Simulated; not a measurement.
# Polarity and tunnelling in TaN/SiC/NbB2, part 3 of 3

Aim: does the conductance of TaN/SiC/NbB2 change when the barrier's polarity is reversed? The lower electrode is TaN rock salt(111), the upper one NbB2 AlB2(0001); the barrier is SiC wurtzite(0001) (whole bilayers). In the first transport cell, after relaxation, the nearest pair of electrode and barrier is Ta–C at 2.15 Å, along the normal, at the lower face and Nb–C at 2.67 Å, along the normal, at the upper one. All share a net of side 3.125 Å, which strains the lower electrode by +0.0 %, the upper one by +0.5 % and the barrier by +1.1 %, against typed lattice constants near PBE's. The first steps treat the bulk electrodes alone.

PBE DFT, plane waves, PAW files (the session's first sound run).

So far, transmission at the Fermi level (a spin, zone mean): step 5 (the open system: T(E), polarity C face on the lower electrode, gap between the …) 0.0146; step 6 (conductance, polarity C face on the lower electrode, gap between the electrodes …) 0.00938. Also channels of the lower lead: step 5 1.88; step 6 1.85.

## (8) T(E) of the junction, polarity Si face on the lower electrode, gap between the electrodes 12.79 Å

This step: PBE DFT, plane waves, PAW files; ballistic transmission by layer matching between semi-infinite leads.

System of this step: TaN/SiC/NbB2. The cell holds 45 atoms: 8 Ta, 7 N, 4 Si, 4 C, 8 Nb and 14 B. Its edges and angles: a = 3.125 Å, b = 3.125 Å, c = 67.721 Å, α = 90.0°, β = 90.0°, γ = 120.0°. Regions: left electrode, 15 atoms (8 Ta and 7 N); barrier, 8 atoms (4 Si and 4 C); right electrode, 22 atoms (8 Nb and 14 B). Vacuum lies along c.

A wide window again for the changed junction, to set beside the first polarity.

Input file input.yaml:

```yaml
crystal:
  lattice:
    - [3.125, 0.0, 0.0]
    - [-1.5625, 2.7063293868, 0.0]
    - [0.0, 0.0, 67.7207730523]
  atoms:
    - { symbol: Ta, position: [0.33333333, 0.66666667, 0.1033656245] }
    - { symbol: "N", position: [0.66666667, 0.33333333, 0.1221642218] }
    - { symbol: Ta, position: [0.0, 0.0, 0.1409628191] }
    - { symbol: "N", position: [0.33333333, 0.66666667, 0.1597614164] }
    - { symbol: Ta, position: [0.66666667, 0.33333333, 0.1785600138] }
    - { symbol: "N", position: [0.0, 0.0, 0.1973586111] }
    - { symbol: Ta, position: [0.33333333, 0.66666667, 0.2161572084] }
    - { symbol: "N", position: [0.66666667, 0.33333333, 0.2349558057] }
    - { symbol: Ta, position: [0.0, 0.0, 0.253754403] }
    - { symbol: "N", position: [0.33333333, 0.66666667, 0.2725530003] }
    - { symbol: Ta, position: [0.66666667, 0.33333333, 0.2913515976] }
    - { symbol: "N", position: [0.0, 0.0, 0.3101501949] }
    - { symbol: Ta, position: [0.33333333, 0.66666667, 0.3289487922] }
    - { symbol: "N", position: [0.66666667, 0.33333333, 0.3477473895] }
    - { symbol: Ta, position: [0.0, 0.0, 0.3660553053] }
    - { symbol: Si, position: [0.33333333, 0.66666667, 0.4010265537] }
    - { symbol: C, position: [0.66666667, 0.33333333, 0.4111253834] }
    - { symbol: Si, position: [0.66666667, 0.33333333, 0.4395108351] }
    - { symbol: C, position: [0.33333333, 0.66666667, 0.4484714499] }
    - { symbol: Si, position: [0.33333333, 0.66666667, 0.4768910157] }
    - { symbol: C, position: [0.66666667, 0.33333333, 0.4857843698] }
    - { symbol: Si, position: [0.66666667, 0.33333333, 0.514413704] }
    - { symbol: C, position: [0.33333333, 0.66666667, 0.5229226145] }
    - { symbol: Nb, position: [0.33333333, 0.66666667, 0.5548987813] }
    - { symbol: B, position: [0.66666667, 0.33333333, 0.578313758] }
    - { symbol: B, position: [0.0, 0.0, 0.578313758] }
    - { symbol: Nb, position: [0.33333333, 0.66666667, 0.6027999593] }
    - { symbol: B, position: [0.66666667, 0.33333333, 0.6272861607] }
    - { symbol: B, position: [0.0, 0.0, 0.6272861607] }
    - { symbol: Nb, position: [0.33333333, 0.66666667, 0.651772362] }
    - { symbol: B, position: [0.66666667, 0.33333333, 0.6762585634] }
    - { symbol: B, position: [0.0, 0.0, 0.6762585634] }
    - { symbol: Nb, position: [0.33333333, 0.66666667, 0.7007447647] }
    - { symbol: B, position: [0.66666667, 0.33333333, 0.725230966] }
    - { symbol: B, position: [0.0, 0.0, 0.725230966] }
    - { symbol: Nb, position: [0.33333333, 0.66666667, 0.7497171674] }
    - { symbol: B, position: [0.66666667, 0.33333333, 0.7742033687] }
    - { symbol: B, position: [0.0, 0.0, 0.7742033687] }
    - { symbol: Nb, position: [0.33333333, 0.66666667, 0.7986895701] }
    - { symbol: B, position: [0.66666667, 0.33333333, 0.8231757714] }
    - { symbol: B, position: [0.0, 0.0, 0.8231757714] }
    - { symbol: Nb, position: [0.33333333, 0.66666667, 0.8476619728] }
    - { symbol: B, position: [0.66666667, 0.33333333, 0.8721481741] }
    - { symbol: B, position: [0.0, 0.0, 0.8721481741] }
    - { symbol: Nb, position: [0.33333333, 0.66666667, 0.8966343755] }
kpoints:
  mp_grid: { grid: [12, 12, 1] }
scf:
  occupations: { method: fermi_dirac, width: 0.1 }
  max_iter: 150
hamiltonian:
  xc: pbe
output:
  transmission:
    kmesh: [12, 12]
    e_range: [-3, 3]
    de: 0.1
    leads: [[6, 8], [33, 36]]
  dos: { projected: true, e_range: [-6, 5], de: 0.05 }
  write_potential: true
  write_density: true
  volumetric_format: npy
```

On the command line:

```
$ dft run input.yaml --threads 4 --pin off --max-ram 10240MiB --backend cpu --events-out ev --progress --plain --runs-dir out
```

Wall time 2.9 min (4 threads of Arm Neoverse V2, shared host); peak memory 4.1 GiB.

This step gave:

```yaml
free_energy: -124318.8340 eV
fermi_energy: 13.67 eV
transmission_at_the_fermi_level_a_spin_zone_mean: 0.01735
channels_of_the_lower_lead: 1.875
channels_of_the_upper_lead: 1.326
potential_step_in_the_lower_lead: 23.3 meV
potential_step_in_the_upper_lead: 4.3 meV
```

One spin. Transmission, zone mean against energy, zero at the Fermi level:

| energy (eV) | transmission, zone mean |
| --- | --- |
| -3.00 | 0.0443 |
| -2.90 | 0.0795 |
| -2.70 | 0.0445 |
| -2.40 | 0.0226 |
| -2.20 | 0.0867 |
| -2.10 | 0.0449 |
| -1.90 | 0.0350 |
| -1.60 | 0.0217 |
| -1.30 | 0.0337 |
| -1.00 | 0.113 |
| -0.70 | 0.0426 |
| -0.40 | 0.0259 |
| -0.20 | 0.0979 |
| -0.10 | 0.0164 |
| 0.00 | 0.0173 |
| 0.10 | 0.0190 |
| 0.40 | 0.00486 |
| 0.70 | 0.00586 |
| 1.00 | 0.00282 |
| 1.30 | 0.00298 |
| 1.60 | 0.00414 |
| 1.90 | 0.00355 |
| 2.10 | 0.00351 |
| 2.40 | 0.0185 |
| 2.70 | 0.0309 |
| 2.90 | 0.0918 |
| 3.00 | 0.0630 |

One spin. Open channels, zone mean against energy, zero at the Fermi level:

| energy (eV) | lower lead | upper lead |
| --- | --- | --- |
| -3.00 | 0.646 | 0.688 |
| -2.80 | 0.729 | 0.729 |
| -2.60 | 0.729 | 0.646 |
| -2.40 | 0.854 | 0.521 |
| -2.20 | 0.938 | 0.396 |
| -2.00 | 1.12 | 0.229 |
| -1.80 | 1.25 | 0.271 |
| -1.60 | 1.33 | 0.354 |
| -1.30 | 1.38 | 0.521 |
| -1.10 | 1.46 | 0.785 |
| -0.90 | 1.58 | 0.743 |
| -0.70 | 1.67 | 0.993 |
| -0.50 | 1.67 | 1.08 |
| -0.30 | 1.88 | 1.20 |
| -0.10 | 1.88 | 1.33 |
| 0.00 | 1.88 | 1.33 |
| 0.10 | 1.89 | 1.35 |
| 0.30 | 1.93 | 1.52 |
| 0.50 | 1.72 | 1.88 |
| 0.70 | 2.14 | 1.96 |
| 0.90 | 2.39 | 2.03 |
| 1.10 | 2.39 | 2.09 |
| 1.30 | 2.60 | 2.20 |
| 1.60 | 2.94 | 1.78 |
| 1.80 | 3.23 | 1.89 |
| 2.00 | 3.31 | 1.97 |
| 2.20 | 2.79 | 2.19 |
| 2.40 | 2.71 | 2.02 |
| 2.60 | 2.42 | 2.17 |
| 2.80 | 2.25 | 2.17 |
| 3.00 | 2.29 | 1.81 |

Transmission over k1 and k2. At 0.0000 eV from the Fermi level.

Ten even steps from '0' (0.0000) to '9' (0.0609):
```
008118000220
380505083202
315044051322
310410140130
085409904580
000019091000
008540990458
303104101401
322315044051
320238050508
002200081180
003330003330
```
Columns: k1 (b1) from -0.5 to 0.417; rows upwards: k2 (b2) from -0.5 to 0.417.

Open channels of the lower lead over k1 and k2. At 0.0000 eV from the Fermi level.

Values, 12 rows by 12 columns:
```
1.00 1.00 2.00 2.00 2.00 2.00 1.00 1.00 1.00 2.00 2.00 1.00
1.00 2.00 1.00 2.00 1.00 2.00 1.00 2.00 1.00 2.00 0.00 2.00
2.00 2.00 2.00 3.00 3.00 3.00 3.00 2.00 2.00 2.00 2.00 2.00
1.00 2.00 1.00 3.00 3.00 3.00 3.00 3.00 1.00 2.00 1.00 1.00
1.00 2.00 2.00 3.00 3.00 3.00 3.00 3.00 3.00 2.00 2.00 1.00
1.00 1.00 1.00 3.00 3.00 3.00 3.00 3.00 3.00 3.00 1.00 1.00
1.00 1.00 2.00 2.00 3.00 3.00 3.00 3.00 3.00 3.00 2.00 2.00
1.00 1.00 1.00 2.00 1.00 3.00 3.00 3.00 3.00 3.00 1.00 2.00
2.00 2.00 2.00 2.00 2.00 2.00 3.00 3.00 3.00 3.00 2.00 2.00
1.00 2.00 0.00 2.00 1.00 2.00 1.00 2.00 1.00 2.00 1.00 2.00
1.00 1.00 2.00 2.00 1.00 1.00 1.00 2.00 2.00 2.00 2.00 1.00
1.00 1.00 1.00 2.00 1.00 1.00 1.00 1.00 1.00 2.00 1.00 1.00
```
Columns: k1 (b1) from -0.5 to 0.417; rows upwards: k2 (b2) from -0.5 to 0.417.

Open channels of the upper lead over k1 and k2. At 0.0000 eV from the Fermi level.

Values, 12 rows by 12 columns:
```
1.00 0.00 1.00 1.00 1.00 1.00 0.00 1.00 1.00 1.00 1.00 1.00
1.00 1.00 0.00 2.00 1.00 2.00 0.00 1.00 1.00 1.00 0.00 1.00
2.00 1.00 2.00 2.00 2.00 2.00 2.00 2.00 1.00 2.00 1.00 1.00
1.00 1.00 1.00 2.00 3.00 1.00 3.00 2.00 1.00 1.00 1.00 1.00
1.00 1.00 2.00 2.00 1.00 3.00 3.00 1.00 2.00 2.00 1.00 1.00
0.00 0.00 0.00 2.00 3.00 3.00 5.00 3.00 3.00 2.00 0.00 0.00
1.00 1.00 1.00 2.00 2.00 1.00 3.00 3.00 1.00 2.00 2.00 1.00
1.00 1.00 1.00 1.00 1.00 2.00 3.00 1.00 3.00 2.00 1.00 1.00
2.00 1.00 1.00 2.00 1.00 2.00 2.00 2.00 2.00 2.00 2.00 1.00
1.00 1.00 0.00 1.00 1.00 1.00 0.00 2.00 1.00 2.00 0.00 1.00
1.00 1.00 1.00 1.00 1.00 1.00 0.00 1.00 1.00 1.00 1.00 0.00
0.00 1.00 1.00 2.00 1.00 1.00 0.00 1.00 1.00 2.00 1.00 1.00
```
Columns: k1 (b1) from -0.5 to 0.417; rows upwards: k2 (b2) from -0.5 to 0.417.

Projected DOS an atom over height of the atomic layer and energy from the Fermi level. Layers: Ta N Ta N Ta N Ta N Ta N Ta N Ta N Ta Si C Si C Si C Si C Nb B2 Nb B2 Nb B2 Nb B2 Nb B2 Nb B2 Nb B2 Nb; projections on atoms miss part of the total, and the computed bands can run out at the top of the range; a column is the mean of 3 neighbouring layers, the last of those left over.

Ten even steps from '_' (0.01 states/eV) to '@' (1.37 states/eV), each cell a mean:
```
**==**====..__--==**--**==
##==##==**____..==##==##--
@@**@@**%%____..--##==##==
%%==##==##____::--++--++**
**--++--**____..--++--++##
++::==::++____::::++--++++
==::--::==____--::==--==++
==::--::++..__==..--::--++
++::--::--____--..::..::##
++::::::::__......::..::##
--..::..::..::::__..__..::
--..::..::..--==________..
--..::..----====....__..::
..__..__::--====........::
......__::--====::::..----
________..--====::--::--::
________..::----====--++--
__________::----==++==++--
__________------++##****--
__......__......--------::
::--::--::::::::----::--::
--==--==--::::..--::::--::
```
Columns: height of the atomic layer (Å) from 8.27 to 59.9 (not evenly spaced); rows upwards: energy from the Fermi level (eV) from -6 to 3.

At the Fermi level the transmission is 0.017, as a zone mean for one spin on this coarse mesh. At the Fermi level the layers of this cell's barrier hold from 0.026 to 0.29 states an eV and atom. In the worse lead the potential repeats within 23 meV, which the program lets pass.

## (9) Conductance, polarity Si face on the lower electrode, gap between the electrodes 12.79 Å

The conductance of the changed junction, on the mesh and energies of the first conductance run.

input.yaml, as its differences from that of step 8:

```diff
@@ -60,9 +60,5 @@
   transmission:
-    kmesh: [12, 12]
-    e_range: [-3, 3]
-    de: 0.1
+    kmesh: [30, 30]
+    e_range: [-0.26, 0.27]
+    de: 0.0375
     leads: [[6, 8], [33, 36]]
-  dos: { projected: true, e_range: [-6, 5], de: 0.05 }
-  write_potential: true
-  write_density: true
-  volumetric_format: npy
```

It took 3.7 min on 4 threads; peak memory 3.5 GiB.

Numbers from this step:

```yaml
transmission_at_the_fermi_level_a_spin_zone_mean: 0.02216
channels_of_the_lower_lead: 1.847
channels_of_the_upper_lead: 1.332
junction_conductance: 2.40e13 S/m²
error_estimates_by_source_in_the_log_s_order: 3.2, 0.3, 19.2, 36.7, 1.6 %
resistance_area_product_beyond_the_leads: 0.04099 Ω um²
```

One spin. The transmission, zone mean by energy, zero at the Fermi level:

| energy (eV) | transmission, zone mean |
| --- | --- |
| -0.260 | 0.0336 |
| -0.223 | 0.0389 |
| -0.185 | 0.0283 |
| -0.147 | 0.0385 |
| -0.110 | 0.0302 |
| -0.072 | 0.0262 |
| -0.035 | 0.0291 |
| 0.003 | 0.0222 |
| 0.040 | 0.0221 |
| 0.077 | 0.0353 |
| 0.115 | 0.0263 |
| 0.152 | 0.0268 |
| 0.190 | 0.0206 |
| 0.228 | 0.0169 |
| 0.265 | 0.0156 |

One spin. Table of open channels, zone mean by energy, zero at the Fermi level:

| energy (eV) | lower lead | upper lead |
| --- | --- | --- |
| -0.260 | 1.83 | 1.15 |
| -0.223 | 1.84 | 1.16 |
| -0.185 | 1.87 | 1.19 |
| -0.147 | 1.8 | 1.25 |
| -0.110 | 1.88 | 1.31 |
| -0.072 | 1.83 | 1.32 |
| -0.035 | 1.83 | 1.35 |
| 0.003 | 1.85 | 1.33 |
| 0.040 | 1.85 | 1.32 |
| 0.077 | 1.81 | 1.40 |
| 0.115 | 1.82 | 1.40 |
| 0.152 | 1.88 | 1.46 |
| 0.190 | 1.86 | 1.43 |
| 0.228 | 1.86 | 1.48 |
| 0.265 | 1.87 | 1.54 |

Transmission over k1 and k2. At 0.0025 eV from the Fermi level.

Ten even steps from '0' (0.000) to '9' (0.190), each cell a mean:
```
000001200003000000000111110000
000004910005630000000000100000
000001931001480000000010000100
104730021000120007430100000001
104461001100111005640011100011
110011100000000001110001100101
100000010001001000000000010000
006100000011001010000011610000
001841110000411410000113920000
000351110010110110010111530000
000000000000410001410000000000
000001211002011001102000102100
000003931100001311300001116710
000001821000002110212000001371
100001000000100010010001000000
110001110001110000000001110001
111000111002431001000100124210
111000001106680001100011006860
000000001000020007210013600100
000000001000000005730001940000
000001110000000000150000510000
000001011100000000000011010000
```
Columns: k1 (b1) from -0.5 to 0.467; rows upwards: k2 (b2) from -0.5 to 0.467.

G = 2.4e13 S/m² (1/G = 0.0417 Ω µm²), 3.2 times the step before of this kind. The largest error estimate is 37 %, from the leads' potential steps. In the worse lead the potential repeats within 23 meV, which the program lets pass, though it still puts 37 % of error on the junction's conductance through them.

## (10) Electroresistance

This step: Tunnel electroresistance (G_up - G_down) / G_down from the conductances of both polarities, PBE DFT, plane waves, PAW files.

No new run: the two polarities are divided.

This step gave:

| Property | Result |
| --- | --- |
| conductance, first polarity (S/m²) | 7.46e12 |
| conductance, second polarity (S/m²) | 2.40e13 |
| electroresistance | -69 % |

The two conductances carry error estimates of up to 48 % and 37 %, which the ratio inherits.

## (11) A check of the settings

This step: PBE DFT, plane waves, PAW files; ballistic transmission by layer matching between semi-infinite leads; changed: output.transmission.e_range = [-0.02, 0.02], output.transmission.de = 0.01.

System of this step: TaN/SiC/NbB2. The cell holds 45 atoms: 8 Ta, 7 N, 4 C, 4 Si, 8 Nb and 14 B. Cell: a = 3.125 Å, b = 3.125 Å, c = 67.377 Å, α = 90.0°, β = 90.0°, γ = 120.0°. Regions: left electrode, 15 atoms (8 Ta and 7 N); barrier, 8 atoms (4 C and 4 Si); right electrode, 22 atoms (8 Nb and 14 B). Vacuum lies along c.

This run repeats an earlier one, its twin (the spectrum run, 8 atomic planes between the electrodes, C face on the lower electrode), with two settings changed (output.transmission.e_range, output.transmission.de; files written aside). The setting was drawn as a possible misstep, on purpose. Where the input is shown as a difference, that is against the step before, not the twin.

Input file input.yaml:

```yaml
crystal:
  lattice:
    - [3.125, 0.0, 0.0]
    - [-1.5625, 2.7063293868, 0.0]
    - [0.0, 0.0, 67.3769018436]
  atoms:
    - { symbol: Ta, position: [0.33333333, 0.66666667, 0.1038931712] }
    - { symbol: "N", position: [0.66666667, 0.33333333, 0.1227877109] }
    - { symbol: Ta, position: [0.0, 0.0, 0.1416822505] }
    - { symbol: "N", position: [0.33333333, 0.66666667, 0.1605767901] }
    - { symbol: Ta, position: [0.66666667, 0.33333333, 0.1794713297] }
    - { symbol: "N", position: [0.0, 0.0, 0.1983658694] }
    - { symbol: Ta, position: [0.33333333, 0.66666667, 0.217260409] }
    - { symbol: "N", position: [0.66666667, 0.33333333, 0.2361549486] }
    - { symbol: Ta, position: [0.0, 0.0, 0.2550494883] }
    - { symbol: "N", position: [0.33333333, 0.66666667, 0.2739440279] }
    - { symbol: Ta, position: [0.66666667, 0.33333333, 0.2928385675] }
    - { symbol: "N", position: [0.0, 0.0, 0.3117331071] }
    - { symbol: Ta, position: [0.33333333, 0.66666667, 0.3306276468] }
    - { symbol: "N", position: [0.66666667, 0.33333333, 0.3495221864] }
    - { symbol: Ta, position: [0.0, 0.0, 0.369261845] }
    - { symbol: C, position: [0.0, 0.0, 0.4012276138] }
    - { symbol: Si, position: [0.33333333, 0.66666667, 0.4092930233] }
    - { symbol: C, position: [0.33333333, 0.66666667, 0.4383903837] }
    - { symbol: Si, position: [0.0, 0.0, 0.4469304883] }
    - { symbol: C, position: [0.0, 0.0, 0.4758643057] }
    - { symbol: Si, position: [0.33333333, 0.66666667, 0.4844328933] }
    - { symbol: C, position: [0.33333333, 0.66666667, 0.5132831988] }
    - { symbol: Si, position: [0.0, 0.0, 0.5221832437] }
    - { symbol: Nb, position: [0.33333333, 0.66666667, 0.5529458132] }
    - { symbol: B, position: [0.66666667, 0.33333333, 0.5761615997] }
    - { symbol: B, position: [0.0, 0.0, 0.5761615997] }
    - { symbol: Nb, position: [0.33333333, 0.66666667, 0.6007727711] }
    - { symbol: B, position: [0.66666667, 0.33333333, 0.6253839426] }
    - { symbol: B, position: [0.0, 0.0, 0.6253839426] }
    - { symbol: Nb, position: [0.33333333, 0.66666667, 0.6499951141] }
    - { symbol: B, position: [0.66666667, 0.33333333, 0.6746062856] }
    - { symbol: B, position: [0.0, 0.0, 0.6746062856] }
    - { symbol: Nb, position: [0.33333333, 0.66666667, 0.699217457] }
    - { symbol: B, position: [0.66666667, 0.33333333, 0.7238286285] }
    - { symbol: B, position: [0.0, 0.0, 0.7238286285] }
    - { symbol: Nb, position: [0.33333333, 0.66666667, 0.7484398] }
    - { symbol: B, position: [0.66666667, 0.33333333, 0.7730509714] }
    - { symbol: B, position: [0.0, 0.0, 0.7730509714] }
    - { symbol: Nb, position: [0.33333333, 0.66666667, 0.7976621429] }
    - { symbol: B, position: [0.66666667, 0.33333333, 0.8222733144] }
    - { symbol: B, position: [0.0, 0.0, 0.8222733144] }
    - { symbol: Nb, position: [0.33333333, 0.66666667, 0.8468844858] }
    - { symbol: B, position: [0.66666667, 0.33333333, 0.8714956573] }
    - { symbol: B, position: [0.0, 0.0, 0.8714956573] }
    - { symbol: Nb, position: [0.33333333, 0.66666667, 0.8961068288] }
kpoints:
  mp_grid: { grid: [12, 12, 1] }
scf:
  occupations: { method: fermi_dirac, width: 0.1 }
  max_iter: 150
hamiltonian:
  xc: pbe
output:
  transmission:
    kmesh: [12, 12]
    e_range: [-0.02, 0.02]
    de: 0.01
    leads: [[6, 8], [33, 36]]
  dos: { projected: true, e_range: [-6, 5], de: 0.05 }
  write_potential: true
  write_density: true
  volumetric_format: npy
```

The job ended after 2.5 min (4 threads; peak memory 4.1 GiB).

This number moved little. The transmission at the Fermi level, both spins, is 0.0291 against 0.0291 in the twin: no change within 1 %.

The two runs compared:

| quantity | this run | sound run | difference |
| --- | --- | --- | --- |
| transmission at the Fermi level (a spin, zone mean) | 0.014562 | 0.014565 | -2.4e-6 |

## (12) What came out

* conductance, C face on the lower electrode: 7.5e12 S/m²
* conductance, Si face on the lower electrode: 2.4e13 S/m²

In words: The two polarities differ in conductance by a factor of 3.2, the better conductor being «Si face on the lower electrode», by more than the error estimates. The ratio includes whatever the relaxation rebuilt at the faces. The polarity here is that of growth: the two cells are two junctions, and whether a field could switch one into the other isn't tested. The distance between the electrodes differs too: it is 12.38 against 12.79 Å. The program's largest error estimate on these conductances is 48 %, from the leads' potential steps, in the run that gave 7.5e12 S/m². No spin-orbit coupling, phonons, disorder or image charges enter; the interfaces are ordered, one cell wide and lattice-matched by strain. Semilocal gaps are too small, which can bring a band edge of the barrier nearer to the Fermi level than it is.

[Logs are printed without paths, hosts, clocks, repeated set-up lines and the standing remarks that a program may print on its own settings, such as how far it seeks lower states.]

[Hosts, paths, dates, database ids (printed as entryN), source tags and the programs' standing remarks are cut or masked in the printed files.]
